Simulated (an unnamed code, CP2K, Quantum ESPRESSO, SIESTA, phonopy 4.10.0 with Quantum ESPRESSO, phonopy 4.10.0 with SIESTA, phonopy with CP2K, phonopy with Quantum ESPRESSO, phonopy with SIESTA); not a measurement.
# Ba3GeS (Pm-3m): zone-centre modes from displaced atoms

Aim: the zone-centre modes of Ba3GeS (Pm-3m) from the forces on displaced atoms, in more than one program.

Main program and level: Quantum ESPRESSO 7.5; DFT LDA, scalar-relativistic, plane waves, JTH PAW pseudopotentials (first level).

Most raw output is cut from this account.

The structure was built from a prototype and need not be the compound's stable phase.

**1. The starting structure**

It takes space group Pm-3m (No. 221, cubic). The conventional cell has a = 6.508 Å, b = 6.508 Å, c = 6.508 Å, α = 90.00°, β = 90.00°, γ = 90.00°. Nearest to Ge lie 12 Ba at 4.60 Å. Nearest to S lie 6 Ba at 3.25 Å. Nearest to Ba lie 2 S at 3.25 Å. Farther neighbours and most contacts between anions are not listed.

**2. A probe with smearing**

A cheap run with smearing and empty bands tells whether the crystal has a gap, which sets the smearing width and the k meshes later on.

This step: DFT LDA, scalar-relativistic, plane waves, PAW; PAW set soft_1 (unnamed code).

input.yaml reads:

```yaml
crystal:
  lattice:
    - [6.5076, 0.0, 0.0]
    - [0.0, 6.5076, 0.0]
    - [0.0, 0.0, 6.5076]
  atoms:
    - { symbol: Ge, position: [0.0, 0.0, 0.0] }
    - { symbol: S, position: [0.5, 0.5, 0.5] }
    - { symbol: Ba, position: [0.5, 0.5, 0.0] }
    - { symbol: Ba, position: [0.5, 0.0, 0.5] }
    - { symbol: Ba, position: [0.0, 0.5, 0.5] }
kpoints:
  mp_grid: { grid: [4, 4, 4] }
hamiltonian:
  xc: lda
  pseudopotentials: { kind: paw, paw: { folder: soft_1 }, xc_functional: pbe }
scf:
  occupations: { method: gaussian, width: 0.1 }
output:
  forces: true
  stress: true
  eigenvalues: true
```

Launch:

```
dft run input.yaml --threads 4 --pin off --max-ram 9216MiB --backend cpu --events-out ev --progress --plain --runs-dir out
```

It took 1.8 s on 4 threads of Arm Neoverse V2, shared host; peak memory 0.59 GiB; 6.7 s of CPU time.

Worked out from the results:

| Quantity | Value |
| --- | --- |
| pressure | -5.124 GPa |
| volume per atom | 55.12 Å³ |
| gap on the k-mesh | 0 eV |

No gap opens on this mesh, so smearing is kept; the start stands at -5.1 GPa.

**3. Relaxing the cell, Quantum ESPRESSO LDA**

A level has its own equilibrium cell, which is sought here; levels that aren't relaxed below take the first one's cell. Plane waves with JTH PAW potentials: the basis doesn't move with the atoms and converges with the cutoff.

This step: DFT LDA, scalar-relativistic, plane waves, JTH PAW pseudopotentials (Quantum ESPRESSO 7.5).

relax.py reads:

```python
import os
import numpy as np
from ase.io import read, write
from ase.calculators.espresso import Espresso, EspressoProfile
from ase.constraints import FixSymmetry
from ase.optimize import BFGS
from ase.filters import FrechetCellFilter

def calculator(label):
    return Espresso(profile=EspressoProfile(command='mpirun -n 4 pw.x -nk 4', pseudo_dir=os.path.abspath('pseudo')), directory=label,
                    pseudopotentials={'Ge': 'Ge.upf', 'S': 'S.upf', 'Ba': 'Ba.upf'}, kpts=(6, 6, 6),
                    input_data=dict(ecutwfc=68.0, ecutrho=340.0, occupations='smearing', smearing='fd', degauss=0.00735, conv_thr=1e-10,
                                    mixing_beta=0.7, electron_maxstep=200, tprnfor=True, tstress=True, disk_io='none'))

atoms = read('POSCAR')
atoms.set_constraint(FixSymmetry(atoms, symprec=1e-3))
atoms.calc = calculator('relax')
opt = BFGS(FrechetCellFilter(atoms), trajectory='relax.traj')
if not opt.run(fmax=0.002, steps=80):
    raise RuntimeError('relaxation not converged')
print('cell', atoms.cell.cellpar().round(4), 'volume per atom', round(atoms.get_volume() / len(atoms), 4))
```

POSCAR reads:

```
Ge S  Ba
 1.0000000000000000
     6.5076000000000001    0.0000000000000000    0.0000000000000000
     0.0000000000000000    6.5076000000000001    0.0000000000000000
     0.0000000000000000    0.0000000000000000    6.5076000000000001
 Ge  S   Ba 
   1   1   3
Direct
  0.0000000000000000  0.0000000000000000  0.0000000000000000
  0.5000000000000000  0.5000000000000000  0.5000000000000000
  0.5000000000000000  0.5000000000000000  0.0000000000000000
  0.5000000000000000  0.0000000000000000  0.5000000000000000
  0.0000000000000000  0.5000000000000000  0.5000000000000000
```

Launch:

```
python relax.py
```

Step by step:

| step | energy less that of the first step (eV) | volume (Å³) |
| --- | --- | --- |
| 1 | 0.0000 | 275.59 |
| 2 | -0.1238 | 271.57 |
| 3 | -0.9862 | 240.86 |
| 4 | -1.5058 | 213.63 |
| 5 | -1.5935 | 194.76 |
| 6 | -1.6014 | 198.99 |
| 7 | -1.6014 | 198.62 |

| conventional cell, symmetrised | before | after | change |
| --- | --- | --- | --- |
| a (Å) | 6.508 | 5.835 | -10.3 % |
| b (Å) | 6.508 | 5.835 | -10.3 % |
| c (Å) | 6.508 | 5.835 | -10.3 % |
| volume (Å³/atom) | 55.12 | 39.72 | -27.9 % |

Final coordinates:

```
CELL_PARAMETERS angstrom
5.83459 0.00000 0.00000
0.00000 5.83459 0.00000
0.00000 0.00000 5.83459
ATOMIC_POSITIONS crystal
Ge 0.00000 0.00000 0.00000
S 0.50000 0.50000 0.50000
Ba 0.50000 0.50000 0.00000
Ba 0.50000 0.00000 0.50000
Ba 0.00000 0.50000 0.50000
```

Numbers from this step:

```
volume per atom : 39.72 Å³
```

The cutoff is raised for this step, since the stress converges more slowly than the forces and a low one would shrink the cell.

**4. Forces on displaced atoms, Quantum ESPRESSO LDA (own cell)**

At the zone centre all cells move alike, so single atoms of the unit cell are moved, by 0.02 Å along the few directions that symmetry leaves unlike.

forces.py reads:

```python
import os
import numpy as np
from ase.io import read, write
from ase.calculators.espresso import Espresso, EspressoProfile
from glob import glob

def calculator(label):
    return Espresso(profile=EspressoProfile(command='mpirun -n 4 pw.x -nk 4', pseudo_dir=os.path.abspath('pseudo')), directory=label,
                    pseudopotentials={'Ge': 'Ge.upf', 'S': 'S.upf', 'Ba': 'Ba.upf'}, kpts=(6, 6, 6),
                    input_data=dict(ecutwfc=50.0, ecutrho=250.0, occupations='smearing', smearing='fd', degauss=0.00735, conv_thr=1e-10,
                                    mixing_beta=0.7, electron_maxstep=200, tprnfor=True, tstress=False, disk_io='none'))

forces = []
for name in sorted(glob('POSCAR-*')):
    atoms = read(name, format='vasp')
    atoms.calc = calculator(name.replace('POSCAR', 'disp'))
    forces.append(atoms.get_forces())
    print(name, 'energy', round(atoms.get_potential_energy(), 6), 'eV  largest force', round(float(abs(forces[-1]).max()), 5), 'eV/A', flush=True)
np.save('forces.npy', np.array(forces))
```

POSCAR reads:

```
Ge S  Ba
 1.0000000000000000
     5.8345852999999996    0.0000000000000000    0.0000000000000000
     0.0000000000000000    5.8345852999999996    0.0000000000000000
     0.0000000000000000    0.0000000000000000    5.8345852999999996
 Ge  S   Ba 
   1   1   3
Direct
  0.0000000000000000  0.0000000000000000  0.0000000000000000
  0.4999999999999999  0.4999999999999999  0.4999999999999999
  0.4999999999999999  0.4999999999999999  0.0000000000000000
  0.4999999999999999  0.0000000000000000  0.4999999999999999
  0.0000000000000000  0.4999999999999999  0.4999999999999999
```

displace.py reads:

```python
import phonopy
from phonopy.interface.calculator import read_crystal_structure, write_supercells_with_displacements

cell, info = read_crystal_structure('POSCAR', interface_mode='vasp')
ph = phonopy.Phonopy(cell, supercell_matrix=[1, 1, 1], primitive_matrix='P')
ph.generate_displacements(distance=0.02)
write_supercells_with_displacements('vasp', ph.supercell, ph.supercells_with_displacements)
ph.save('phonopy_disp.yaml')
print(len(ph.supercells_with_displacements), 'displaced supercells of', len(ph.supercell), 'atoms')
```

Launch:

```
python displace.py
python forces.py
```

The largest force components lie between 0.011 and 0.13 eV/Å. The forces are taken at 50 Ry, well under the cutoff of the relaxation, so they carry a larger basis error.

**5. From forces to phonons, Quantum ESPRESSO LDA (own cell)**

Forces over shifts give the constants, symmetry fills in the rest, and the drift of the forces is removed so that the acoustic modes vanish at Γ.

phonons.py reads:

```python
import numpy as np
import phonopy

ph = phonopy.load('phonopy_disp.yaml', produce_fc=False, is_nac=False)
f = np.load('forces.npy')
ph.forces = f - f.mean(axis=1, keepdims=True)
ph.produce_force_constants()
ph.symmetrize_force_constants()
ph.run_qpoints([[0, 0, 0]])
print('THz', np.round(ph.qpoints.frequencies[0], 3))
ph.set_irreps([0, 0, 0], degeneracy_tolerance=0.05)
ph.show_irreps()
```

Launch:

```
python phonons.py
```

Numbers from this step:

- highest optical zone-centre mode (no LO-TO term): 264.9 cm⁻¹
- lowest optical zone-centre mode: -49.92 cm⁻¹

No LO-TO term; unit eigenvectors of the mass-weighted matrix. The modes at Γ (shares of kinetic energy by element, %) (negative means imaginary):

| mode | frequency (cm⁻¹) | symmetry | Ge % | S % | Ba % |
| --- | --- | --- | --- | --- | --- |
| 1 | -49.9 | T1u | 73 | 0 | 27 |
| 2 | -49.9 | T1u | 73 | 0 | 27 |
| 3 | -49.9 | T1u | 73 | 0 | 27 |
| 4 | -27.3 | T2u | 0 | 0 | 100 |
| 5 | -27.3 | T2u | 0 | 0 | 100 |
| 6 | -27.3 | T2u | 0 | 0 | 100 |
| 7 | 0.0 | T1u | 14 | 6 | 80 |
| 8 | 0.0 | T1u | 14 | 6 | 80 |
| 9 | 0.0 | T1u | 14 | 6 | 80 |
| 10 | 80.0 | T1u | 13 | 15 | 72 |
| 11 | 80.0 | T1u | 13 | 15 | 72 |
| 12 | 80.0 | T1u | 13 | 15 | 72 |
| 13 | 264.9 | T1u | 0 | 78 | 22 |
| 14 | 264.9 | T1u | 0 | 78 | 22 |
| 15 | 264.9 | T1u | 0 | 78 | 22 |

Displacements in mode 3 (-49.9 cm⁻¹), the largest set to 1:
```
Ge1  0.04  1.00  0.07
S2   0.01  0.12  0.01
Ba3 -0.01 -0.31  0.00
Ba4 -0.01  0.06 -0.02
Ba5  0.00 -0.31 -0.02
```

Displacements in mode 14 (264.9 cm⁻¹), the largest set to 1:
```
Ge1  0.00  0.00 -0.01
S2   0.00  0.16  1.00
Ba3  0.00  0.00 -0.26
Ba4  0.00 -0.04  0.01
Ba5  0.00  0.00  0.01
```

The lowest optical mode at Γ is imaginary, 50i cm⁻¹.

**6. The level's own cell, SIESTA LDA DZP**

A level has its own equilibrium cell, which is sought here; levels that aren't relaxed below take the first one's cell. Strictly confined atomic orbitals (DZP) keep the basis small; forces then carry an error of the basis and a ripple from the real-space grid.

This step: DFT LDA, numerical atomic orbitals (DZP), PseudoDojo norm-conserving pseudopotentials converted to PSML (SIESTA 5.4.2).

relax.py reads:

```python
import os
import numpy as np
from ase.io import read, write
from ase.units import Rydberg
from ase.calculators.siesta import Siesta
from ase.calculators.siesta.parameters import Species
from ase.constraints import FixSymmetry
from ase.optimize import BFGS
from ase.filters import FrechetCellFilter

def calculator(label):
    return Siesta(label='siesta', directory=label, command='mpirun -n 4 siesta < PREFIX.fdf > PREFIX.out', xc='PW92', basis_set='DZP',
                  energy_shift=0.01 * Rydberg, mesh_cutoff=800 * Rydberg, spin='non-polarized', pseudo_path=os.path.abspath('pseudo'), symlink_pseudos=True,
                  species=[Species(symbol=e, basis_set='DZP', pseudopotential=e + '.psml') for e in ['Ge', 'S', 'Ba']],
                  fdf_arguments={'kgrid.MonkhorstPack': ['6 0 0 0.0', '0 6 0 0.0', '0 0 6 0.0'], 'SCF.DM.Tolerance': 1e-6, 'MaxSCFIterations': 200, 'SCF.MustConverge': True,
                                 'ElectronicTemperature': '0.1 eV', 'SCF.Mixer.Weight': 0.2, 'SCF.Mixer.History': 8, 'Diag.ParallelOverK': True,
                                 'Grid.CellSampling': ['0.5 0.5 0.0', '0.5 0.0 0.5', '0.0 0.5 0.5']})

atoms = read('POSCAR')
atoms.set_constraint(FixSymmetry(atoms, symprec=1e-3))
atoms.calc = calculator('relax')
opt = BFGS(FrechetCellFilter(atoms), trajectory='relax.traj')
if not opt.run(fmax=0.002, steps=80):
    raise RuntimeError('relaxation not converged')
print('cell', atoms.cell.cellpar().round(4), 'volume per atom', round(atoms.get_volume() / len(atoms), 4))
```

POSCAR is that of step 4.

Launch:

```
python relax.py
```

Relaxation path:

| step | energy less that of the first step (eV) | volume (Å³) |
| --- | --- | --- |
| 1 | 0.0000 | 198.62 |
| 2 | -0.0145 | 199.63 |
| 3 | -0.1045 | 212.66 |
| 4 | -0.1049 | 213.54 |
| 5 | -0.1049 | 213.61 |

| conventional cell, symmetrised | before | after | change |
| --- | --- | --- | --- |
| a (Å) | 5.835 | 5.978 | +2.5 % |
| b (Å) | 5.835 | 5.978 | +2.5 % |
| c (Å) | 5.835 | 5.978 | +2.5 % |
| volume (Å³/atom) | 39.72 | 42.72 | +7.5 % |

The relaxed structure:

```cif
data_structure
_symmetry_space_group_name_H-M 'P 1'
_symmetry_Int_Tables_number 1
_cell_length_a 5.9778
_cell_length_b 5.9778
_cell_length_c 5.9778
_cell_angle_alpha 90.000
_cell_angle_beta 90.000
_cell_angle_gamma 90.000
_cell_volume 213.61
loop_
_atom_site_label
_atom_site_type_symbol
_atom_site_fract_x
_atom_site_fract_y
_atom_site_fract_z
_atom_site_occupancy
Ge1 Ge 0.00000 0.00000 0.00000 1
S2 S 0.50000 0.50000 0.50000 1
Ba3 Ba 0.50000 0.50000 0.00000 1
Ba4 Ba 0.50000 0.00000 0.50000 1
Ba5 Ba 0.00000 0.50000 0.50000 1
```

Worked out from the results:

```yaml
volume_per_atom: 42.72 Å³
```

Its volume is 7.5 % above that of the first level, more than one functional should allow: the basis or the potentials of one of the two are at fault.

**7. Displaced cells, SIESTA LDA DZP (own cell)**

forces.py reads:

```python
import os
import numpy as np
from ase.io import read, write
from ase.units import Rydberg
from ase.calculators.siesta import Siesta
from ase.calculators.siesta.parameters import Species
from glob import glob

def calculator(label):
    return Siesta(label='siesta', directory=label, command='mpirun -n 4 siesta < PREFIX.fdf > PREFIX.out', xc='PW92', basis_set='DZP',
                  energy_shift=0.01 * Rydberg, mesh_cutoff=800 * Rydberg, spin='non-polarized', pseudo_path=os.path.abspath('pseudo'), symlink_pseudos=True,
                  species=[Species(symbol=e, basis_set='DZP', pseudopotential=e + '.psml') for e in ['Ge', 'S', 'Ba']],
                  fdf_arguments={'kgrid.MonkhorstPack': ['6 0 0 0.0', '0 6 0 0.0', '0 0 6 0.0'], 'SCF.DM.Tolerance': 1e-6, 'MaxSCFIterations': 200, 'SCF.MustConverge': True,
                                 'ElectronicTemperature': '0.1 eV', 'SCF.Mixer.Weight': 0.2, 'SCF.Mixer.History': 8, 'Diag.ParallelOverK': True,
                                 'Grid.CellSampling': ['0.5 0.5 0.0', '0.5 0.0 0.5', '0.0 0.5 0.5']})

forces = []
for name in sorted(glob('POSCAR-*')):
    atoms = read(name, format='vasp')
    atoms.calc = calculator(name.replace('POSCAR', 'disp'))
    forces.append(atoms.get_forces())
    print(name, 'energy', round(atoms.get_potential_energy(), 6), 'eV  largest force', round(float(abs(forces[-1]).max()), 5), 'eV/A', flush=True)
np.save('forces.npy', np.array(forces))
```

POSCAR reads:

```
Ge S  Ba
 1.0000000000000000
     5.9777593000000007    0.0000000000000000    0.0000000000000000
     0.0000000000000000    5.9777593000000007    0.0000000000000000
     0.0000000000000000    0.0000000000000000    5.9777593000000007
 Ge  S   Ba 
   1   1   3
Direct
  0.0000000000000000  0.0000000000000000  0.0000000000000000
  0.5000000000000000  0.5000000000000000  0.5000000000000000
  0.5000000000000000  0.5000000000000000  0.0000000000000000
  0.5000000000000000  0.0000000000000000  0.5000000000000000
  0.0000000000000000  0.5000000000000000  0.5000000000000000
```

displace.py is that of step 4.

Launch:

```
python displace.py
python forces.py
```

Worked out from the results:

- net force left over, by displaced cell: 1.70e-4, 1.00e-4, 2.00e-5 eV/Å

The largest force components lie between 0.012 and 0.18 eV/Å.

**8. From forces to phonons, SIESTA LDA DZP (own cell)**

phonons.py is that of step 5.

Launch:

```
python phonons.py
```

Worked out from the results:

- highest optical zone-centre mode (no LO-TO term): 304.4 cm⁻¹
- lowest optical zone-centre mode: -42.32 cm⁻¹

No LO-TO term; unit eigenvectors of the mass-weighted matrix. The modes at Γ (shares of kinetic energy by element, %) (negative means imaginary):

| mode | frequency (cm⁻¹) | symmetry | Ge % | S % | Ba % |
| --- | --- | --- | --- | --- | --- |
| 1 | -42.3 | T1u | 81 | 0 | 19 |
| 2 | -42.3 | T1u | 81 | 0 | 19 |
| 3 | -42.3 | T1u | 81 | 0 | 19 |
| 4 | 0.0 | T1u | 14 | 6 | 80 |
| 5 | 0.0 | T1u | 14 | 6 | 80 |
| 6 | 0.0 | T1u | 14 | 6 | 80 |
| 7 | 23.6 | T2u | 0 | 0 | 100 |
| 8 | 23.6 | T2u | 0 | 0 | 100 |
| 9 | 23.6 | T2u | 0 | 0 | 100 |
| 10 | 116.0 | T1u | 5 | 12 | 83 |
| 11 | 116.0 | T1u | 5 | 12 | 83 |
| 12 | 116.0 | T1u | 5 | 12 | 83 |
| 13 | 304.4 | T1u | 0 | 81 | 19 |
| 14 | 304.4 | T1u | 0 | 81 | 19 |
| 15 | 304.4 | T1u | 0 | 81 | 19 |

Displacements in mode 1 (-42.3 cm⁻¹), the largest set to 1:
```
Ge1 -0.21  0.17  1.00
S2   0.00  0.00  0.00
Ba3  0.05 -0.04 -0.03
Ba4  0.05 -0.01 -0.25
Ba5  0.01 -0.04 -0.25
```

Displacements in mode 13 (304.4 cm⁻¹), the largest set to 1:
```
Ge1  0.00  0.00 -0.01
S2   0.00  0.27  1.00
Ba3  0.00  0.00 -0.23
Ba4  0.00 -0.06  0.00
Ba5  0.00  0.00  0.00
```

The highest optical mode goes from 265 cm⁻¹ in the first level to 304 cm⁻¹, in a cell 7.5 % larger.

**9. Side by side: Quantum ESPRESSO LDA JTH PAW 50 (own cell) and SIESTA LDA DZP (own cell)**

Both runs label their modes, so like is set beside like.

Worked out from the results:

```yaml
root_mean_square_difference: 37.08 cm⁻¹
largest_difference: 50.85 cm⁻¹
```

Optical modes, paired by symmetry label. Frequencies side by side, by row:

| q (reciprocal lattice) | mode | Quantum ESPRESSO LDA JTH PAW 50 (own cell) (cm⁻¹) | SIESTA LDA DZP (own cell) (cm⁻¹) |
| --- | --- | --- | --- |
| 0 0 0 | 1 | -49.92 | -42.32 |
| 0 0 0 | 2 | -49.92 | -42.32 |
| 0 0 0 | 3 | -49.92 | -42.32 |
| 0 0 0 | 4 | -27.26 | 23.59 |
| 0 0 0 | 5 | -27.26 | 23.59 |
| 0 0 0 | 6 | -27.26 | 23.59 |
| 0 0 0 | 10 | 80.01 | 116 |
| 0 0 0 | 11 | 80.01 | 116 |
| 0 0 0 | 12 | 80.01 | 116 |
| 0 0 0 | 13 | 264.9 | 304.4 |
| 0 0 0 | 14 | 264.9 | 304.4 |
| 0 0 0 | 15 | 264.9 | 304.4 |

The largest difference on the solved modes is 50.9 cm⁻¹, 19 % of the first level's highest frequency, on a mode that goes from 27i to 24 cm⁻¹.

**10. Displaced cells, SIESTA LDA TZP**

Strictly confined atomic orbitals (TZP) keep the basis small; forces then carry an error of the basis and a ripple from the real-space grid.

This step: DFT LDA, numerical atomic orbitals (TZP), PseudoDojo norm-conserving pseudopotentials converted to PSML (SIESTA 5.4.2).

Changes to forces.py since step 7:

```diff
@@ -9,5 +9,5 @@
 def calculator(label):
-    return Siesta(label='siesta', directory=label, command='mpirun -n 4 siesta < PREFIX.fdf > PREFIX.out', xc='PW92', basis_set='DZP',
+    return Siesta(label='siesta', directory=label, command='mpirun -n 4 siesta < PREFIX.fdf > PREFIX.out', xc='PW92', basis_set='TZP',
                   energy_shift=0.01 * Rydberg, mesh_cutoff=800 * Rydberg, spin='non-polarized', pseudo_path=os.path.abspath('pseudo'), symlink_pseudos=True,
-                  species=[Species(symbol=e, basis_set='DZP', pseudopotential=e + '.psml') for e in ['Ge', 'S', 'Ba']],
+                  species=[Species(symbol=e, basis_set='TZP', pseudopotential=e + '.psml') for e in ['Ge', 'S', 'Ba']],
                   fdf_arguments={'kgrid.MonkhorstPack': ['6 0 0 0.0', '0 6 0 0.0', '0 0 6 0.0'], 'SCF.DM.Tolerance': 1e-6, 'MaxSCFIterations': 200, 'SCF.MustConverge': True,
```

POSCAR reads:

```
Ge S  Ba
 1.0000000000000000
     5.8345852999999996    0.0000000000000000    0.0000000000000000
     0.0000000000000000    5.8345852999999996    0.0000000000000000
     0.0000000000000000    0.0000000000000000    5.8345852999999996
 Ge  S   Ba 
   1   1   3
Direct
  0.0000000000000000  0.0000000000000000  0.0000000000000000
  0.4999999999999999  0.4999999999999999  0.4999999999999999
  0.4999999999999999  0.4999999999999999  0.0000000000000000
  0.4999999999999999  0.0000000000000000  0.4999999999999999
  0.0000000000000000  0.4999999999999999  0.4999999999999999
```

displace.py is that of step 7.

Launch:

```
python displace.py
python forces.py
```

Numbers from this step:

| Quantity | Value |
| --- | --- |
| net force left over, by displaced cell | 1.70e-4, 9.00e-5, 1.00e-5 eV/Å |

The largest force components lie between 0.015 and 0.23 eV/Å.

**11. From forces to phonons, SIESTA LDA TZP**

phonons.py is that of step 8.

Launch:

```
python phonons.py
```

Worked out from the results:

```
highest optical zone-centre mode (no LO-TO term) : 348 cm⁻¹
lowest optical zone-centre mode                  : -46.51 cm⁻¹
```

No LO-TO term; unit eigenvectors of the mass-weighted matrix. The modes at Γ (shares of kinetic energy by element, %) (negative means imaginary):

| mode | frequency (cm⁻¹) | symmetry | Ge % | S % | Ba % |
| --- | --- | --- | --- | --- | --- |
| 1 | -46.5 | T1u | 80 | 0 | 20 |
| 2 | -46.5 | T1u | 80 | 0 | 20 |
| 3 | -46.5 | T1u | 80 | 0 | 20 |
| 4 | 0.0 | T1u | 14 | 6 | 80 |
| 5 | 0.0 | T1u | 14 | 6 | 80 |
| 6 | 0.0 | T1u | 14 | 6 | 80 |
| 7 | 15.7 | T2u | 0 | 0 | 100 |
| 8 | 15.7 | T2u | 0 | 0 | 100 |
| 9 | 15.7 | T2u | 0 | 0 | 100 |
| 10 | 116.0 | T1u | 6 | 13 | 81 |
| 11 | 116.0 | T1u | 6 | 13 | 81 |
| 12 | 116.0 | T1u | 6 | 13 | 81 |
| 13 | 348.0 | T1u | 0 | 80 | 20 |
| 14 | 348.0 | T1u | 0 | 80 | 20 |
| 15 | 348.0 | T1u | 0 | 80 | 20 |

The highest optical mode goes from 265 cm⁻¹ in the first level to 348 cm⁻¹ in the same cell.

[end of part 1 of 2]

[Host names and launcher messages were left out of these logs when they were recorded.]

[Logs are printed without paths, hosts, clocks, repeated set-up lines and the standing remarks that a program may print on its own settings, such as how far it seeks lower states.]

[Hosts, paths, dates, database ids (printed as entryN), source tags and the programs' standing remarks are cut or masked in the printed files.]
